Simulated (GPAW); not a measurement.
# Cl/Al(110) in an electric field

Aim: the dipole that a field along the normal induces in Cl/Al(110).

Program: GPAW 26.7.0. Level of theory: GPAW, PAW setups; slab in vacuum, relaxation, in the first sound run; inputs show where later runs differ. Results are calculated unless marked as measured.

Report form: the programs' logs are mostly left out.

## (1) Set-up

The cell holds 6 atoms: 5 Al and 1 Cl. Cell: a = 4.050 Å, b = 2.864 Å, c = 26.069 Å, α = 90.0°, β = 90.0°, γ = 90.0°. Vacuum lies along c.

## (2) Relaxing the atoms

Forces are removed first; all later runs use this geometry. The lowest 3 atoms are held at bulk positions and keep their forces.

File run.py:

```python
import json
import numpy as np
from ase import Atoms
from ase.constraints import FixAtoms
from ase.optimize import BFGS
from gpaw import GPAW, PW

slab = Atoms(
    ['Al', 'Al', 'Al', 'Al', 'Al', 'Cl'],
    positions=[
        [0.00000, 0.00000, 9.00000],
        [2.02500, 1.43189, 10.43189],
        [0.00000, 0.00000, 11.86378],
        [2.02500, 1.43189, 13.29567],
        [0.00000, 0.00000, 14.72756],
        [0.00000, 0.00000, 17.06906]],
    cell=[[4.05, 0.0, 0.0], [0.0, 2.86378, 0.0], [0.0, 0.0, 26.06906]],
    pbc=[True, True, False])

slab.calc = GPAW(mode=PW(400), xc='PBE', kpts={'size': (8, 11, 1), 'gamma': True},
                 occupations={'name': 'fermi-dirac', 'width': 0.1}, nbands='200%',
                 convergence={'density': 1e-05}, maxiter=200,
                 poissonsolver={'dipolelayer': 'xy'},
                 symmetry={'tolerance': 1e-3, 'extra_ids': [1, 1, 1, 0, 0, 0]}, txt='slab.txt')
result = {}
slab.set_constraint(FixAtoms([0, 1, 2]))
path = []
opt = BFGS(slab, maxstep=0.2)
opt.attach(lambda: path.append((slab.get_potential_energy(), slab.positions.tolist(), slab.get_forces().tolist())))
result['relaxed'] = bool(opt.run(fmax=0.03, steps=40))
result['path'] = path
energy = slab.get_potential_energy()
fermi = slab.calc.get_fermi_level()
v = slab.calc.get_electrostatic_potential().mean((0, 1)) - fermi
n = slab.calc.get_pseudo_density().mean((0, 1))
L = slab.cell[2, 2]
z = np.arange(len(v)) * L / len(v)
low, high = slab.positions[:, 2].min(), slab.positions[:, 2].max()
below, above = np.interp([low - 6.8, high + 6.8], z, v)
slopes = [np.interp(x, z, np.gradient(v, z)) for x in (low - 6.8, high + 6.8)]
eps = np.array([[slab.calc.get_eigenvalues(k, s) for k in range(len(slab.calc.get_ibz_k_points()))]
                for s in range(slab.calc.get_number_of_spins())]) - fermi
top, bottom = eps[eps < 0].max(), eps[eps > 0].min()
dipole = slab.get_dipole_moment()[2]
print(f'energy {energy:.4f} eV, Fermi level {fermi:.4f} eV, dipole {dipole:.5f} e A')
print(f'potential 6.8 A off the faces, from the Fermi level: lower {below:.4f} eV, upper {above:.4f} eV')
print(f'slope of the potential there: lower {slopes[0]:.5f}, upper {slopes[1]:.5f} eV/A')
print(f'nearest levels on the mesh: {top:.4f} and {bottom:.4f} eV')
print('magnetic moment', round(slab.get_magnetic_moment(), 3))
result.update(energy=energy, fermi=fermi, dipole=dipole, below=below, above=above, slopes=slopes, edges=[top, bottom],
              z=z.tolist(), v=v.tolist(), n=n.tolist(), positions=slab.positions.tolist(),
              forces=slab.get_forces(apply_constraint=False).tolist(), moments=slab.get_magnetic_moments().tolist())
json.dump(result, open('result.json', 'w'))
```

The run is started by

```
$ OMP_NUM_THREADS=1 OPENBLAS_NUM_THREADS=1 python run.py
```

Run time: 13 min. Hardware: 1 thread of Arm Neoverse V2, shared host; peak memory 0.29 GiB.

Step by step:

```csv
step,energy less that of the first step (eV),largest force (eV/Å)
1,0.0000,1.4137
2,-0.0476,1.2780
3,-0.0511,2.3070
4,-0.1464,0.6507
5,-0.1622,0.3231
6,-0.1666,0.2611
7,-0.1680,0.2538
8,-0.1776,0.0816
9,-0.1778,0.0797
10,-0.1803,0.1507
11,-0.1818,0.1397
12,-0.1826,0.0445
13,-0.1827,0.0097
```

The atoms that moved most (Å):

```csv
atom,dx,dy,dz,length
Cl6,0.000,0.000,-0.234,0.234
Al4,0.000,0.000,0.032,0.032
Al5,0.000,0.000,-0.022,0.022
```

The relaxed structure:

```cif
data_structure
_symmetry_space_group_name_H-M 'P 1'
_symmetry_Int_Tables_number 1
_cell_length_a 4.0500
_cell_length_b 2.8638
_cell_length_c 26.0691
_cell_angle_alpha 90.000
_cell_angle_beta 90.000
_cell_angle_gamma 90.000
_cell_volume 302.36
loop_
_atom_site_label
_atom_site_type_symbol
_atom_site_fract_x
_atom_site_fract_y
_atom_site_fract_z
_atom_site_occupancy
Al1 Al 0.00000 0.00000 0.34524 1
Al2 Al 0.50000 0.50000 0.40016 1
Al3 Al 0.00000 0.00000 0.45509 1
Al4 Al 0.50000 0.50000 0.51125 1
Al5 Al 0.00000 0.00000 0.56411 1
Cl6 Cl 0.00000 0.00000 0.64578 1
```

This step gave:

```yaml
dipole_along_the_normal: -0.1280 e·Å
levels_nearest_the_fermi_level_on_the_mesh: -0.01730, 0.01217 eV from the Fermi level
upper_work_function: 6.042 eV
lower_work_function: 4.042 eV
```

The electrostatic potential energy of an electron (without an applied field's), less the Fermi level, planar mean oscillates, so the rows of the table below give means over windows of 1 Å about each position, cut where the curve ends. Its maxima inside the range that stand out by 2 % of the span (Å: eV): 9.7: -4.97, 11.2: -5.01, 12.6: -4.69, 14.0: -5.35, 16.0: 2.43, 24.3: 6.04. Its minima: 9.1: -8.87, 10.4: -9.31, 11.9: -9.25, 13.3: -9.36, 14.7: -9.13, 16.8: -11.4.

Electrostatic potential energy of an electron (without an applied field's), less the Fermi level, planar mean against z; means over each step:

```csv
z (Å),"electrostatic potential energy of an electron (without an applied field's), less the Fermi level, planar mean (eV)"
0,4.41
1,4.04
2,4.04
3,4.04
4,4.04
5,4.04
6,4.02
7,3.74
8,0.902
9,-7.10
10,-6.80
11,-6.45
12,-7.58
13,-7.07
14,-6.60
15,-5.65
16,0.730
17,-6.09
18,4.99
19,6.01
20,6.04
21,6.04
22,6.04
23,6.04
24,6.04
25,6.04
```

The pseudo valence density, planar mean oscillates, so the rows of the table below give means over windows of 1 Å about each position, cut where the curve ends. Its maxima inside the range that stand out by 2 % of the span (Å: e/Å³): 8.6: 0.123, 9.8: 0.200, 11.1: 0.200, 12.5: 0.199, 14.0: 0.214, 16.5: 0.394, 17.1: 0.400. Its minima: 9.0: 0.115, 10.4: 0.149, 11.9: 0.147, 13.3: 0.147, 14.8: 0.103, 16.9: 0.377.

Table of pseudo valence density, planar mean by z; means over each step:

z (Å), pseudo valence density, planar mean (e/Å³) and a bar:
```
        4      0.000 
        5      0.000 
        6      0.001 
        7      0.010 #
        8      0.069 ######
        9      0.137 ###########
       10      0.182 ###############
       11      0.186 ###############
       12      0.172 ##############
       13      0.176 ###############
       14      0.192 ################
       15      0.113 #########
       16      0.222 ##################
       17      0.362 ##############################
       18      0.071 ######
       19      0.002 
       20      0.000 
       21      0.000
```

The relaxation lowered the energy of the cell by 0.183 eV (energies extrapolated to zero smearing; the optimiser's log prints free energies). The largest force left on a free atom is 0.0097 eV/Å.

## (3) Plane waves, PBE

With the geometry fixed, the planar mean of the potential gives the vacuum level on each side.

This step: GPAW, PAW setups; slab in vacuum (GPAW 26.7.0).

run.py, as its differences from that of step 2:

```diff
@@ -3,4 +3,2 @@
 from ase import Atoms
-from ase.constraints import FixAtoms
-from ase.optimize import BFGS
 from gpaw import GPAW, PW
@@ -13,5 +11,5 @@
         [0.00000, 0.00000, 11.86378],
-        [2.02500, 1.43189, 13.29567],
-        [0.00000, 0.00000, 14.72756],
-        [0.00000, 0.00000, 17.06906]],
+        [2.02500, 1.43189, 13.32780],
+        [-0.00000, 0.00000, 14.70593],
+        [-0.00000, 0.00000, 16.83488]],
     cell=[[4.05, 0.0, 0.0], [0.0, 2.86378, 0.0], [0.0, 0.0, 26.06906]],
@@ -23,10 +21,4 @@
                  poissonsolver={'dipolelayer': 'xy'},
-                 symmetry={'tolerance': 1e-3, 'extra_ids': [1, 1, 1, 0, 0, 0]}, txt='slab.txt')
+                 symmetry={'tolerance': 1e-3}, txt='slab.txt')
 result = {}
-slab.set_constraint(FixAtoms([0, 1, 2]))
-path = []
-opt = BFGS(slab, maxstep=0.2)
-opt.attach(lambda: path.append((slab.get_potential_energy(), slab.positions.tolist(), slab.get_forces().tolist())))
-result['relaxed'] = bool(opt.run(fmax=0.03, steps=40))
-result['path'] = path
 energy = slab.get_potential_energy()
```

Wall time 75 s (1 thread); peak memory 0.28 GiB.

This step gave:

```
dipole along the normal                    : -0.1281 e·Å
levels nearest the Fermi level on the mesh : -0.01723, 0.01216 eV from the Fermi level
upper work function                        : 6.041 eV
```

The electrostatic potential energy of an electron (without an applied field's), less the Fermi level, planar mean oscillates, so the rows of the table below give means over windows of 0.5 Å about each position, cut where the curve ends. Its maxima inside the range that stand out by 2 % of the span (Å: eV): 9.70: -4.97, 11.16: -5.01, 12.62: -4.69, 13.97: -5.35, 15.95: 2.43, 24.30: 6.04. Its minima: 9.07: -8.87, 10.43: -9.31, 11.89: -9.25, 13.35: -9.36, 14.70: -9.13, 16.79: -11.4.

Table of electrostatic potential energy of an electron (without an applied field's), less the Fermi level, planar mean by z; means over each step:

z (Å), electrostatic potential energy of an electron (without an applied field's), less the Fermi level, planar mean (eV) and a bar from the least value:
```
      0.0        4.7 ###########################
      0.5        4.1 ##########################
      1.0        4.0 ##########################
      1.5        4.0 ##########################
      2.0        4.0 ##########################
      2.5        4.0 ##########################
      3.0        4.0 ##########################
      3.5        4.0 ##########################
      4.0        4.0 ##########################
      4.5        4.0 ##########################
      5.0        4.0 ##########################
      5.5        4.0 ##########################
      6.0        4.0 ##########################
      6.5        4.0 ##########################
      7.0        3.8 #########################
      7.5        3.2 ########################
      8.0        1.3 ####################
      8.5       -3.5 ###########
      9.0       -8.3 #
      9.5       -6.0 #####
     10.0       -6.5 #####
     10.5       -8.7 
     11.0       -5.7 ######
     11.5       -7.0 ###
     12.0       -8.4 #
     12.5       -5.2 #######
     13.0       -7.2 ###
     13.5       -8.4 #
     14.0       -5.7 ######
     14.5       -8.1 #
     15.0       -6.3 #####
     15.5        0.0 ##################
     16.0        1.9 ######################
     16.5       -5.1 #######
     17.0       -8.2 #
     17.5        1.8 #####################
     18.0        5.3 ############################
     18.5        5.9 ##############################
     19.0        6.0 ##############################
     19.5        6.0 ##############################
     20.0        6.0 ##############################
     20.5        6.0 ##############################
     21.0        6.0 ##############################
     21.5        6.0 ##############################
     22.0        6.0 ##############################
     22.5        6.0 ##############################
     23.0        6.0 ##############################
     23.5        6.0 ##############################
     24.0        6.0 ##############################
     24.5        6.0 ##############################
     25.0        6.0 ##############################
     25.5        6.0 ##############################
```

The pseudo valence density, planar mean oscillates, so the rows of the table below give means over windows of 1 Å about each position, cut where the curve ends. Its maxima inside the range that stand out by 2 % of the span (Å: e/Å³): 8.6: 0.123, 9.8: 0.200, 11.1: 0.200, 12.5: 0.199, 14.0: 0.214, 16.5: 0.394, 17.1: 0.400. Its minima: 9.0: 0.115, 10.4: 0.149, 11.9: 0.147, 13.3: 0.147, 14.8: 0.103, 16.9: 0.377.

Pseudo valence density, planar mean against z; means over each step:

z (Å), pseudo valence density, planar mean (e/Å³) and a bar:
```
        4      0.000 
        5      0.000 
        6      0.001 
        7      0.010 #
        8      0.069 ######
        9      0.137 ###########
       10      0.182 ###############
       11      0.186 ###############
       12      0.172 ##############
       13      0.176 ###############
       14      0.192 ################
       15      0.113 #########
       16      0.222 ##################
       17      0.362 ##############################
       18      0.071 ######
       19      0.002 
       20      0.000 
       21      0.000
```

Force by atom:

```csv
atom,x (eV/Å),y (eV/Å),z (eV/Å),size
Al1,0.000,0.000,0.272,0.272
Al2,0.000,0.000,-0.065,0.065
Al3,0.000,0.000,-0.210,0.210
Al4,0.000,0.000,0.002,0.002
Al5,0.000,0.000,-0.008,0.008
Cl6,0.000,0.000,0.009,0.009
```

The potential is flat to 9.6e-5 eV/Å where it is read, so the vacuum is wide enough.

## (4) In a field

A uniform field along the normal polarises the slab; the atoms stay fixed, so this is the electronic response alone.

run.py, as its differences from that of step 3:

```diff
@@ -4,2 +4,3 @@
 from gpaw import GPAW, PW
+from gpaw.external import ConstantElectricField
 
@@ -21,2 +22,3 @@
                  poissonsolver={'dipolelayer': 'xy'},
+                 external=ConstantElectricField(-0.2, [0, 0, 1]),
                  symmetry={'tolerance': 1e-3}, txt='slab.txt')
```

Wall time 98 s (1 thread); peak memory 0.35 GiB.

This step gave:

| Item | Value |
| --- | --- |
| dipole along the normal | -0.2564 e·Å |
| levels nearest the Fermi level on the mesh | -0.03330, 0.01281 eV from the Fermi level |
| potential below the slab, the applied field's own ramp left out | 2.931 eV from the Fermi level |
| potential above the slab, the applied field's own ramp left out | 6.932 eV from the Fermi level |

The electrostatic potential energy of an electron (without an applied field's), less the Fermi level, planar mean oscillates, so the rows of the table below give means over windows of 0.5 Å about each position, cut where the curve ends. Its maxima inside the range that stand out by 2 % of the span (Å: eV): 9.70: -5.64, 11.16: -5.38, 12.62: -4.77, 13.97: -5.16, 15.95: 2.99, 24.30: 6.93. Its minima: 9.07: -9.66, 10.43: -9.84, 11.89: -9.48, 13.35: -9.29, 14.70: -8.80, 16.79: -10.6.

The electrostatic potential energy of an electron (without an applied field's), less the Fermi level, planar mean by z; means over each step:

z (Å), electrostatic potential energy of an electron (without an applied field's), less the Fermi level, planar mean (eV) and a bar from the least value:
```
      0.0        4.2 #########################
      0.5        3.0 #######################
      1.0        2.9 #######################
      1.5        2.9 #######################
      2.0        2.9 #######################
      2.5        2.9 #######################
      3.0        2.9 #######################
      3.5        2.9 #######################
      4.0        2.9 #######################
      4.5        2.9 #######################
      5.0        2.9 #######################
      5.5        2.9 #######################
      6.0        2.9 #######################
      6.5        2.9 ######################
      7.0        2.7 ######################
      7.5        2.1 #####################
      8.0        0.3 ##################
      8.5       -4.4 #########
      9.0       -9.1 
      9.5       -6.7 #####
     10.0       -7.1 ####
     10.5       -9.2 
     11.0       -6.1 ######
     11.5       -7.3 ####
     12.0       -8.6 #
     12.5       -5.3 #######
     13.0       -7.2 ####
     13.5       -8.3 ##
     14.0       -5.5 #######
     14.5       -7.8 ###
     15.0       -5.9 ######
     15.5        0.5 ##################
     16.0        2.5 ######################
     16.5       -4.4 #########
     17.0       -7.4 ###
     17.5        2.6 ######################
     18.0        6.2 #############################
     18.5        6.8 ##############################
     19.0        6.9 ##############################
     19.5        6.9 ##############################
     20.0        6.9 ##############################
     20.5        6.9 ##############################
     21.0        6.9 ##############################
     21.5        6.9 ##############################
     22.0        6.9 ##############################
     22.5        6.9 ##############################
     23.0        6.9 ##############################
     23.5        6.9 ##############################
     24.0        6.9 ##############################
     24.5        6.9 ##############################
     25.0        6.9 ##############################
     25.5        6.9 ##############################
```

Force by atom:

```csv
atom,x (eV/Å),y (eV/Å),z (eV/Å),size
Al1,0.000,0.000,0.268,0.268
Al2,0.000,0.000,-0.068,0.068
Al3,0.000,0.000,-0.209,0.209
Al4,0.000,0.000,0.007,0.007
Al5,0.000,0.000,-0.027,0.027
Cl6,0.000,0.000,0.029,0.029
```

The dipole is now -0.256 e Å, against -0.13 in the run without a field.

## (5) Field on

run.py, as its differences from that of step 4:

```diff
@@ -22,3 +22,3 @@
                  poissonsolver={'dipolelayer': 'xy'},
-                 external=ConstantElectricField(-0.2, [0, 0, 1]),
+                 external=ConstantElectricField(-0.1, [0, 0, 1]),
                  symmetry={'tolerance': 1e-3}, txt='slab.txt')
```

The job ended after 1.8 min (1 thread; peak memory 0.35 GiB).

This step gave:

```yaml
dipole_along_the_normal: -0.1923 e·Å
levels_nearest_the_fermi_level_on_the_mesh: -0.02520, 0.01249 eV from the Fermi level
potential_below_the_slab_the_applied_field_s_own_ramp_left_out: 3.485 eV from the Fermi level
potential_above_the_slab_the_applied_field_s_own_ramp_left_out: 6.486 eV from the Fermi level
```

The electrostatic potential energy of an electron (without an applied field's), less the Fermi level, planar mean oscillates, so the rows of the table below give means over windows of 1 Å about each position, cut where the curve ends. Its maxima inside the range that stand out by 2 % of the span (Å: eV): 9.7: -5.31, 11.2: -5.20, 12.6: -4.73, 14.0: -5.25, 16.0: 2.71, 24.3: 6.49. Its minima: 9.1: -9.27, 10.4: -9.58, 11.9: -9.36, 13.3: -9.32, 14.7: -8.96, 16.8: -11.0.

Electrostatic potential energy of an electron (without an applied field's), less the Fermi level, planar mean against z; means over each step:

z (Å), electrostatic potential energy of an electron (without an applied field's), less the Fermi level, planar mean (eV) and a bar from the least value:
```
        0        4.0 #########################
        1        3.5 ########################
        2        3.5 ########################
        3        3.5 ########################
        4        3.5 ########################
        5        3.5 ########################
        6        3.5 ########################
        7        3.2 #######################
        8        0.4 #################
        9       -7.5 
       10       -7.1 #
       11       -6.7 ##
       12       -7.7 
       13       -7.1 #
       14       -6.5 ##
       15       -5.5 #####
       16        1.0 ##################
       17       -5.7 ####
       18        5.4 ############################
       19        6.5 ##############################
       20        6.5 ##############################
       21        6.5 ##############################
       22        6.5 ##############################
       23        6.5 ##############################
       24        6.5 ##############################
       25        6.5 ##############################
```

Force by atom:

```csv
atom,x (eV/Å),y (eV/Å),z (eV/Å),size
Al1,0.000,0.000,0.270,0.270
Al2,0.000,0.000,-0.066,0.066
Al3,0.000,0.000,-0.209,0.209
Al4,0.000,0.000,0.004,0.004
Al5,0.000,0.000,-0.018,0.018
Cl6,0.000,0.000,0.018,0.018
```

The dipole is now -0.192 e Å, against -0.13 in the run without a field.

[end of part 1 of 2]

[Logs are printed without paths, hosts, clocks, repeated set-up lines and the standing remarks that a program may print on its own settings, such as how far it seeks lower states.]

[Hosts, paths, dates, database ids (printed as entryN), source tags and the programs' standing remarks are cut or masked in the printed files.]
